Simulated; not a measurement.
Records of electronic-structure calculations.

Lattice dynamics of CsSnBr3 (model cell, started as cubic perovskite with Sn in the octahedra). The structure is cubic, space group Pm-3m (No. 221). Conventional cell: a = 5.665 Å, b = 5.665 Å, c = 5.665 Å, α = 90.00°, β = 90.00°, γ = 90.00°. Cs has 12 Br at 4.01 Å nearest. Nearest to Sn lie 6 Br at 2.83 Å. Nearest to Br lie 2 Sn at 2.83 Å and 4 Cs at 4.01 Å. Farther neighbours and most contacts between anions are not listed. The calculation used DFT LDA, scalar-relativistic, plane waves, PAW; PAW set soft_1, with cutoff 420 eV, 6×6×6 k-mesh, 2×2×2 q-mesh, Methfessel-Paxton occupations, smearing width 0.2 eV, PAW set soft 1 in one of its runs. The space group after relaxation (within 0.01 Å) is Pm-3m. The volume per atom is 36.4 Å³ and the electronic character is no gap on this mesh. The highest optical mode at the zone centre (no LO-TO term) is 93.7 cm⁻¹. The lowest optical zone-centre mode is 9.7 cm⁻¹. The lowest mode on the q mesh (acoustic modes at Γ apart) is -28.8 cm⁻¹. The highest frequency on the path or at a solved wavevector is 167 cm⁻¹. For “imaginary modes on the 2×2×2 q mesh” the answer is yes. It took 5 runs, 2.6 min in all on 4 threads of Intel Xeon Platinum 8488C (Sapphire Rapids), shared host (the runs of this entry). Modes are clearly imaginary (beyond 10i cm⁻¹) at 2 of the 4 irreducible wavevectors, most at q = (0, -0.5, -0.5) (28.8i cm⁻¹), so this structure is not a minimum of the energy. The optical modes at Γ span 10 to 94 cm⁻¹. The program's warnings: phonon interpolation lacks dipole term, unresolved pair at count and vibrations at or below zero. With no gap, or one that is small against the smearing, the frequencies hang on the k mesh and the smearing, most of all near Kohn anomalies. A semilocal functional can close a gap that the real compound would have, so the metallic treatment may be an artefact of the level. Spin-orbit coupling is left out, which can matter for the heavy elements here. The PAW files were made for PBE and serve the other functionals too. The starting cell was built on a prototype and not taken from a measurement, so the phase need not exist. An optical mode within 15 cm⁻¹ of zero is at the mercy of small errors in the force constants, and even its sign is uncertain. These are harmonic frequencies at zero temperature: anharmonic shifts, linewidths and thermal expansion are left out.

```xyz
5
Lattice="5.6647 0.0000 0.0000 0.0000 5.6647 0.0000 0.0000 0.0000 5.6647" Properties=species:S:1:pos:R:3 pbc="T T T"
Cs    0.0000    0.0000    0.0000
Sn    2.8324    2.8324    2.8324
Br    2.8324    2.8324    0.0000
Br    2.8324    0.0000    2.8324
Br    0.0000    2.8324    2.8324
```

[Logs are printed without paths, hosts, clocks, repeated set-up lines and the standing remarks that a program may print on its own settings, such as how far it seeks lower states.]

[Hosts, paths, dates, database ids (printed as entryN), source tags and the programs' standing remarks are cut or masked in the printed files.]
